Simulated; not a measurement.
# Lattice dynamics of CrTe2 monolayer (2H), part 3 of 3

Wanted: phonon frequencies of CrTe2 monolayer (2H) and what follows from them.

DFT PBE, scalar-relativistic, plane waves, PAW.

So far. Step 4 (Tight relaxation): The largest force component left is 0.23 meV/Å, within the tolerances set. Step 5 (Modes at Γ): Before it was imposed, the acoustic sum rule was missed by 3.8e-5 eV/Å² and the charge sum rule by 0.0014 e. Small misses are needed for a sound result but don't prove that mesh and cutoff are converged. The lowest optical mode is real, 103 cm⁻¹.

### 6. The dispersion

Stability and thermal properties need the whole zone. Linear response on a 6×6×1 q mesh gives force constants as far as a supercell of that size would, and the tensors from the zone-centre run are typed in so that the long-range dipole term is interpolated apart.

input.yaml reads:

```yaml
crystal:
  lattice:
    - [3.4816133192, 0.0, 0.0]
    - [-1.7408066596, 3.0151655806, 0.0]
    - [0.0, 0.0, 31.0]
  atoms:
    - { symbol: Cr, position: [0.3333333333, 0.6666666667, 0.3225806452] }
    - { symbol: Te, position: [0.6666666667, 0.3333333333, 0.3776519681] }
    - { symbol: Te, position: [0.6666666667, 0.3333333333, 0.2675093223] }
  periodic: [true, true, false]
kpoints:
  mp_grid: { grid: [12, 12, 1] }
hamiltonian:
  xc: pbe
scf:
  occupations: { method: fixed }
output:
  eigenvalues: true
phonons:
  method: dfpt
  qmesh: [6, 6, 1]
  temperatures: { t_max: 1000, t_step: 50 }
  qpath:
    path:
      - [0.0, 0.0, 0.0]
      - [0.5, 0.0, 0.0]
      - [0.33333333, 0.33333333, 0.0]
      - [0.0, 0.0, 0.0]
    npoints: 10
  isolated: true
  non_analytic_term:
    high_frequency_dielectric_tensor: [[7.0173, 0.0, 0.0], [0.0, 7.0173, 0.0], [0.0, 0.0, 1.1994]]
    born_effective_charges:
      - { species: Cr, tensor: [[-4.0983, 0.0, 0.0], [0.0, -4.0983, 0.0], [0.0, 0.0, -0.1414]] }
      - { species: Te, tensor: [[2.0492, 0.0, 0.0], [0.0, 2.0492, 0.0], [0.0, 0.0, 0.0707]] }
      - { species: Te, tensor: [[2.0492, 0.0, 0.0], [0.0, 2.0492, 0.0], [0.0, 0.0, 0.0707]] }
    source: "zone-centre run at this cell"
```

On the command line:

```sh
> dft run input.yaml --threads 8 --pin off --max-ram 14336MiB --backend cpu --events-out ev --progress --plain --runs-dir out
```

Numbers of over 12 decimals in the logs are rounded to 6 here.

The log of the run:

```text
Warning: phonons: the dynamical matrix that this run interpolates holds no multipole term above the dipole-dipole one, and a site of this crystal is no centre of inversion, so its interpolated transverse optical and acoustic branches and sound speeds can stay off near Gamma, and the density of states and the thermodynamics with them. What a run solves at a wave vector of phonons.qpoints, Gamma apart, where the deck admits one, is free of this, and under fd what a larger phonons.supercell samples
[...]
Crystal: 3 atoms, lattice volume = 325.427 Å³
Basis set: ecut = 420 eV, 6337 PW (Γ), exchange–correlation on 48×48×432 points (8 copies of the dense FFT grid, shifted against one another)
Bands: 28, of which v1, the nominal top of the filled ones, is band 23 counted from 1 (22 counted from 0)
Symmetry: 12 space group operations
k-points: 19 of 144 (irreducible under 6 space group operations, time reversal used)
[...]
SCF iter   1: F=—  HF=-17337.892313 eV  |F-HF|=—  |Δ(HF+E_count)|=         —  Δρ=1.65e-3  dr2=5.59e-3  ethr=1.77e-3  ⟨swp⟩=7.4  Hψ=2531  notcnv=0  defer=55
[...]
SCF iter  11: F=-17337.893548 eV  HF=-17337.893548 eV  |F-HF|=9.82e-11  |Δ(HF+E_count)|=  3.20e-10  Δρ=3.48e-8  dr2=6.02e-12  ethr=1.00e-12  ⟨swp⟩=26.4  Hψ=4998  notcnv=0
SCF 1 converged in 11 iterations: F = -17337.893548 eV  dr2 = 6.02e-12
[...]
NSCF: frozen V_eff on 19 k-points
[...]
DFPT response loops at q = (0, 0, 0) (fractional): preconditioner auto → none (the input reference at scf.mixing.eps_inf says where Resta's filter doesn't serve); β = 0.50; Broyden in place of MSR1
[...]
SCF converged after 11 iterations
Free energy (F): -17337.893548 eV
[...]
Internal energy: -17337.893548 eV  (E = F + TS)
E sigma→0 (E₀):  -17337.893548 eV
Fermi energy:    -4.818685 eV
[...]
--- Band table (eV; the first three rows and the last of 19) ---
  k-point 0: bands = [... 19 lower, -6.0494, -5.4590, -5.4590, -5.0758, -1.7224 (-1.7224°), -1.7224 (-1.7224°), -1.7175, -1.7175, ... 1 higher]
  k-point 1: bands = [... 19 lower, -6.0071, -5.5494, -5.4780, -5.0846, -2.3068, -2.2448, -1.9534, -1.7394, ... 1 higher]
  k-point 2: bands = [... 19 lower, -5.8875, -5.7846, -5.6639, -5.1471, -3.2212, -3.0296, -2.4948, -1.7833, ... 1 higher]
  k-point 18: bands = [... 19 lower, -8.1115, -7.6829, -6.0843, -4.8187, -4.2897, -3.5472, -3.3720, -1.8169, ... 1 higher]
  ° read free of the cell's end (the report's vacuum.weakly_bound_levels)
--- Phonons (Γ-DFPT): 6 representative perturbations + reference (Σ response iterations 29) ---
  ASR residual: 6.800e-5 → 0.000e0 eV/Å²; symmetrization residual: 5.075e-5 eV/Å²
[...]
ASR residual per site (eV/Å²): 6.80e-5 5.75e-5 5.43e-5
  Γ frequencies (cm⁻¹): 0.00 0.00 0.00 102.94 102.94 161.30 262.82 262.82 330.60
--- Phonons (arbitrary-q DFPT): 7 irreducible q on the 6×6×1 mesh ---
  q = [0.0000, 0.0000, 0.0000] (star 1, of the zone-centre solve; hermiticity 5.85e-6, symmetrization 2.52e-12, taken by the last average 8.65e-8): -0.00 0.00 0.00 102.94 102.94 161.30 262.82 262.82 330.60
  q = [0.0000, 0.1667, 0.0000] (star 6, 9 solved perturbations on 78 of 144 k-point pairs; hermiticity 3.04e-6, symmetrization 1.94e-10, taken by the last average 2.85e-7): 27.57 39.83 67.95 106.90 120.36 154.24 263.81 275.61 319.73
[...]
q = [0.1667, 0.1667, 0.0000] (star 6, 6 solved perturbations in 666 linear systems a pass and spin channel, the states on 144 of 144 k-point pairs; hermiticity 4.99e-6, symmetrization 1.82e-10, taken by the last average 6.87e-7): 60.57 69.63 92.61 115.40 133.45 145.70 255.60 277.96 304.87
[...]
sum rule: each row above includes the acoustic sum rule's correction from the zone centre's row sums; it moved no ω² by more than (0.60 cm⁻¹)²
  mesh force constants: q→R imaginary residual 1.11e-16; ASR residual 6.800e-5 → 0.000e0 eV/Å²; symmetrization residual 1.421e-14 eV/Å²
  interpolated dispersion: 31 rows × 9 modes
  density of states and harmonic sums: on the 24×24×1 q-mesh, interpolated from the force constants of a 6×6×1 supercell (with the dipole–dipole term of supplied tensors)
  largest difference from the sums on the solved wave vectors: F 2.90e-2 eV, S 3.58e-5 and C_V 6.73e-6 eV/K
  zero-point energy: 0.090528 eV/cell   skipped modes (ω ≤ 0): 3   left out of the sums: 5.79e-4 of the cell's modes: C_V's classical limit lies that fraction below 3 k_B per atom; for a crystal, a wire or a layer, F and S can be off by more, and a phonons.interpolated_qmesh denser along its periods is the remedy for the sampling
```

The job ended after 5.7 min (8 threads of Intel Xeon 6975P-C (Granite Rapids), shared host; peak memory 3.4 GiB).

This step gave:

- sum-rule residual before enforcement: 6.80e-5 eV/Å²
- lowest frequency on the path: 0 cm⁻¹
- highest frequency on the path or at a solved wavevector: 330.6 cm⁻¹
- mean frequency: 162.3 cm⁻¹
- lowest mode on the q mesh (acoustic modes at Γ apart): 27.57 cm⁻¹
- zero-point energy per atom: 30.18 meV
- heat capacity at 300 K: 23.42 J/(mol atoms K)
- vibrational entropy at 300 K: 36.09 J/(mol atoms K)
- edges of the widest gap between branches, on path and mesh: 161.3, 241.7 cm⁻¹

Frequencies (cm⁻¹) solved at each irreducible wavevector; negative means imaginary. Frequencies by wavevector, by row:

| q in reciprocal lattice units | star | mode 1 | mode 2 | mode 3 | mode 4 | mode 5 | mode 6 | mode 7 | mode 8 | mode 9 |
| --- | --- | --- | --- | --- | --- | --- | --- | --- | --- | --- |
| 0 0 0 | 1 | 0 | 0 | 0 | 102.9 | 102.9 | 161.3 | 262.8 | 262.8 | 330.6 |
| 0 0.1667 0 | 6 | 27.6 | 39.8 | 68 | 106.9 | 120.4 | 154.2 | 263.8 | 275.6 | 319.7 |
| 0 0.3333 0 | 6 | 68.2 | 74.7 | 105.9 | 114.2 | 137.4 | 146.1 | 260.1 | 270.4 | 299.9 |
| 0 -0.5 0 | 3 | 78.1 | 101.3 | 104.7 | 117.4 | 138.2 | 152 | 256.4 | 268.7 | 289 |
| 0.1667 0.1667 0 | 6 | 60.6 | 69.6 | 92.6 | 115.4 | 133.4 | 145.7 | 255.6 | 278 | 304.9 |
| 0.1667 0.3333 0 | 12 | 79.8 | 93.7 | 99.3 | 125.3 | 136.7 | 146.1 | 247.3 | 279.9 | 287.9 |
| 0.3333 0.3333 0 | 2 | 60.4 | 103.9 | 114.5 | 128.4 | 137.1 | 138.3 | 241.7 | 280.7 | 285.4 |

Interpolated from a 6×6×1 q mesh, with the LO-TO term (at Γ the limit along the path; where Γ stands inside the path, tables give the limit on arrival). The phonon branches at the labelled points (cm⁻¹):

| point | branch 1 | branch 2 | branch 3 | branch 4 | branch 5 | branch 6 | branch 7 | branch 8 | branch 9 |
| --- | --- | --- | --- | --- | --- | --- | --- | --- | --- |
| Γ | 0 | 0 | 0 | 103 | 103 | 161 | 263 | 263 | 331 |
| halfway | 51 | 56 | 93 | 111 | 130 | 148 | 263 | 274 | 310 |
| M | 78 | 101 | 105 | 117 | 138 | 152 | 256 | 269 | 289 |
| halfway | 77 | 100 | 102 | 127 | 135 | 147 | 246 | 280 | 285 |
| K | 60 | 104 | 114 | 128 | 137 | 138 | 242 | 281 | 285 |
| halfway | 61 | 70 | 93 | 115 | 134 | 146 | 256 | 278 | 305 |
| Γ | 0 | 0 | 0 | 103 | 103 | 161 | 263 | 263 | 331 |

The phonon branches as a text plot (rows in cm⁻¹):

```
    324 |*******                                         ********
    310 |       ******                              *****
    296 |             ******                   *****
    282 | ******            ************************************
    269 |*************************                       ********
    255 |           ***************               *******
    241 |                          ***************
    227 |
    214 |
    200 |
    186 |
    172 |
    158 |*********          ***                          ********
    145 |         ***************************************
    131 |       ******         **************************
    117 |   ****  ****************    *******     ***********
    103 |*********  ***************************          ********
     90 |         **    **                   ************
     76 |       **    ***************        *********
     62 |     **  ****               ********       *******
     48 |   **  ****                                  *******
     34 |     ****                                       ****
     21 | ******                                           *****
      7 |*****                                               ****
         Γ                   M           K                      Γ
```

Tetrahedra on a 24×24×1 mesh, mean over bins of 5 cm-1. Interpolated from a 6×6×1 q mesh. Table of phonon density of states by wavenumber; read off at these points:

| wavenumber (cm⁻¹) | phonon density of states (1/cm⁻¹/cell) |
| --- | --- |
| 2 | 0.00267 |
| 12 | 0.00553 |
| 22 | 0.00796 |
| 28 | 0.00901 |
| 38 | 0.0117 |
| 48 | 0.0149 |
| 58 | 0.0191 |
| 62 | 0.0277 |
| 72 | 0.0434 |
| 78 | 0.0783 |
| 82 | 0.0390 |
| 92 | 0.0402 |
| 102 | 0.0946 |
| 108 | 0.0564 |
| 118 | 0.0616 |
| 128 | 0.0564 |
| 138 | 0.134 |
| 148 | 0.105 |
| 152 | 0.0330 |
| 162 | 0.00297 |
| 172 | 0 |
| 182 | 0 |
| 188 | 0 |
| 198 | 0 |
| 208 | 0 |
| 218 | 0 |
| 228 | 0 |
| 232 | 0 |
| 242 | 0.0234 |
| 252 | 0.0399 |
| 262 | 0.0538 |
| 272 | 0.0542 |
| 278 | 0.0934 |
| 288 | 0.0467 |
| 298 | 0.0222 |
| 308 | 0.0156 |
| 312 | 0.0137 |
| 322 | 0.0103 |
| 332 | 5.1e-4 |

The partial phonon density of states has structure finer than the step of the table below, so its rows give means over 10 cm⁻¹, whole bins alone (the curve runs from -10 to 350 cm⁻¹). Peaks (cm⁻¹: height): Cr 78.4: 0.0114, 262.1: 0.0398, 275.7: 0.0669; Te 78.4: 0.0560, 101.1: 0.0800, 137.4: 0.103, 146.4: 0.0911.

Phonopy on the run's constants, 19x19x1 mesh, Gaussian sigma 2.6 cm-1. Interpolated from a 6×6×1 q mesh. The partial phonon density of states by wavenumber; means over each step; values in 1/cm⁻¹/cell:

| wavenumber (cm⁻¹) | Cr | Te |
| --- | --- | --- |
| 0 | 3.7e-4 | 0.00183 |
| 10 | 7.5e-4 | 0.00387 |
| 20 | 0.00123 | 0.00646 |
| 30 | 0.00137 | 0.00749 |
| 40 | 0.00192 | 0.0106 |
| 50 | 0.00220 | 0.0127 |
| 60 | 0.00405 | 0.0206 |
| 70 | 0.00703 | 0.0335 |
| 80 | 0.00936 | 0.0460 |
| 90 | 0.00489 | 0.0305 |
| 100 | 0.00951 | 0.0696 |
| 110 | 0.00269 | 0.0545 |
| 120 | 1.5e-4 | 0.0506 |
| 130 | 1.2e-4 | 0.0539 |
| 140 | 2.7e-4 | 0.0813 |
| 150 | 2.1e-4 | 0.0605 |
| 160 | 4.4e-5 | 0.00984 |
| 170 | 0 | 1.5e-4 |
| 180 | 0 | 0 |
| 190 | 0 | 0 |
| 200 | 0 | 0 |
| 210 | 0 | 0 |
| 220 | 0 | 0 |
| 230 | 1.5e-5 | 6.8e-6 |
| 240 | 0.00915 | 0.00365 |
| 250 | 0.0299 | 0.00875 |
| 260 | 0.0365 | 0.00725 |
| 270 | 0.0385 | 0.00697 |
| 280 | 0.0593 | 0.00787 |
| 290 | 0.0364 | 0.00454 |
| 300 | 0.0182 | 0.00261 |
| 310 | 0.0126 | 0.00206 |
| 320 | 0.00923 | 0.00169 |
| 330 | 0.00404 | 8.0e-4 |
| 340 | 4.8e-5 | 9.7e-6 |

Harmonic thermodynamic functions per atom, from the density of states. Interpolated from a 6×6×1 q mesh. Thermodynamic functions, by row:

| T (K) | F_vib (meV/atom) | S (J/mol-atom/K) | C_V (J/mol-atom/K) |
| --- | --- | --- | --- |
| 0 | 30.18 | 0 | 0 |
| 100 | 24.5 | 13.49 | 16.19 |
| 200 | 3.11 | 26.88 | 21.81 |
| 300 | -29.78 | 36.09 | 23.42 |
| 400 | -70.88 | 42.92 | 24.06 |
| 500 | -118.3 | 48.33 | 24.36 |
| 600 | -170.7 | 52.78 | 24.53 |
| 700 | -227.4 | 56.58 | 24.64 |
| 800 | -287.8 | 59.87 | 24.7 |
| 900 | -351.4 | 62.78 | 24.75 |
| 1000 | -417.9 | 65.39 | 24.79 |

Symmetry leaves 7 wavevectors to solve. The lowest mode among them, the acoustic zeros apart, lies at q = (0, 0.167, 0) and is real, 27.6 cm⁻¹.

### 7. Another isotope

An isotope changes the mass and not the force constants, so no new electronic calculation is needed; the shifts show which modes move this element.

The same force constants with the mass of Te changed from 127.600 to 129.906 u (phonopy, no LO-TO term). Both lists are sorted by frequency; levels can cross, so a row need not hold one and the same mode. Modes under 3 cm⁻¹ are left out. Isotope shifts, by row:

| q | rank | natural mass (cm⁻¹) | changed mass (cm⁻¹) |
| --- | --- | --- | --- |
| 0 0 0 | 4 | 102.9 | 102 |
| 0 0 0 | 5 | 102.9 | 102 |
| 0 0 0 | 6 | 161.3 | 159.9 |
| 0 0 0 | 7 | 262.8 | 262.4 |
| 0 0 0 | 8 | 262.8 | 262.4 |
| 0 0 0 | 9 | 330.6 | 330.1 |
| 0 0.1667 0 | 1 | 27.57 | 27.36 |
| 0 0.1667 0 | 2 | 39.83 | 39.53 |
| 0 0.1667 0 | 3 | 67.95 | 67.44 |
| 0 0.1667 0 | 4 | 106.9 | 106 |
| 0 0.1667 0 | 5 | 120.4 | 119.3 |
| 0 0.1667 0 | 6 | 154.2 | 152.9 |
| 0 0.1667 0 | 7 | 263.8 | 263.4 |
| 0 0.1667 0 | 8 | 275.6 | 275.2 |
| 0 0.1667 0 | 9 | 319.7 | 319.3 |
| 0 0.3333 0 | 1 | 68.23 | 67.7 |
| 0 0.3333 0 | 2 | 74.74 | 74.16 |
| 0 0.3333 0 | 3 | 105.9 | 105.1 |
| 0 0.3333 0 | 4 | 114.2 | 113.2 |
| 0 0.3333 0 | 5 | 137.4 | 136.2 |
| 0 0.3333 0 | 6 | 146.1 | 144.8 |
| 0 0.3333 0 | 7 | 260.1 | 259.8 |
| 0 0.3333 0 | 8 | 270.4 | 269.9 |
| 0 0.3333 0 | 9 | 299.9 | 299.6 |
| 0 -0.5 0 | 1 | 78.12 | 77.51 |
| 0 -0.5 0 | 2 | 101.3 | 100.5 |
| 0 -0.5 0 | 3 | 104.7 | 103.9 |
| 0 -0.5 0 | 4 | 117.4 | 116.4 |
| 0 -0.5 0 | 5 | 138.2 | 137 |
| 0 -0.5 0 | 6 | 152 | 150.6 |
| 0 -0.5 0 | 7 | 256.4 | 256.1 |
| 0 -0.5 0 | 8 | 268.7 | 268.3 |
| 0 -0.5 0 | 9 | 289 | 288.7 |

A mode of this element alone would shift by -0.89 %. The highest zone-centre frequency without the field goes from 330.6 to 330.1 cm⁻¹ (-0.2 %). The product of the frequency ratios over all optical modes at Γ is 0.969; the product rule, (m/m′)^(3k/2) (M′/M)^(3/2) with k = 2 such atoms and M the mass of the cell, gives 0.969.

### 8. Outcome

```
space group after relaxation (within 0.01 Å)            : P-6m2
area per atom                                           : 3.50 Å²
gap on the k-mesh                                       : 0.529 eV
highest optical mode at the zone centre (no LO-TO term) : 331 cm⁻¹
lowest optical zone-centre mode                         : 103 cm⁻¹
largest Born charge (third of the trace)                : -2.78 e
lowest mode on the q mesh (acoustic modes at Γ apart)   : 27.6 cm⁻¹
highest frequency on the path or at a solved wavevector : 331 cm⁻¹
zero-point energy per atom                              : 30.2 meV
heat capacity at 300 K                                  : 23.4 J/(mol atoms K)
vibrational entropy at 300 K                            : 36.1 J/(mol atoms K)
imaginary modes on the 6×6×1 q mesh                     : none
```

In words: The structure is a minimum as far as tested: no mode is imaginary at the 7 irreducible wavevectors of the 6×6×1 mesh, and the softest away from the acoustic zeros lies at 28 cm⁻¹. Without the field, the optical modes at Γ span 103 to 331 cm⁻¹. The highest mode in this list at Γ, 330.6 cm⁻¹, is mostly motion of Cr (83 % of the kinetic energy). The strongest infrared line is at 263 cm⁻¹. Averaged over orientations, the strongest Raman line at 532 nm and 300 K is at 161 cm⁻¹. The tensors are the static, non-resonant ones, while 532 nm light (2.33 eV) lies above the computed gap. On the path and the mesh, the widest gap between branches runs from 161 to 242 cm⁻¹. The phonon runs are without spin polarisation, although Cr often carries a moment. In a sheet or slab the interpolated bending branch near Γ is rough, since the rotational sum rule isn't imposed. Dielectric tensors refer to the cell with its vacuum. Spin-orbit coupling is left out, which can matter for the heavy elements here. The starting cell was built on a prototype and not taken from a measurement. These are harmonic frequencies at zero temperature: anharmonic shifts, linewidths and thermal expansion are left out.

[Logs are printed without paths, hosts, clocks, repeated set-up lines and the standing remarks that a program may print on its own settings, such as how far it seeks lower states.]

[Hosts, paths, dates, database ids (printed as entryN), source tags and the programs' standing remarks are cut or masked in the printed files.]
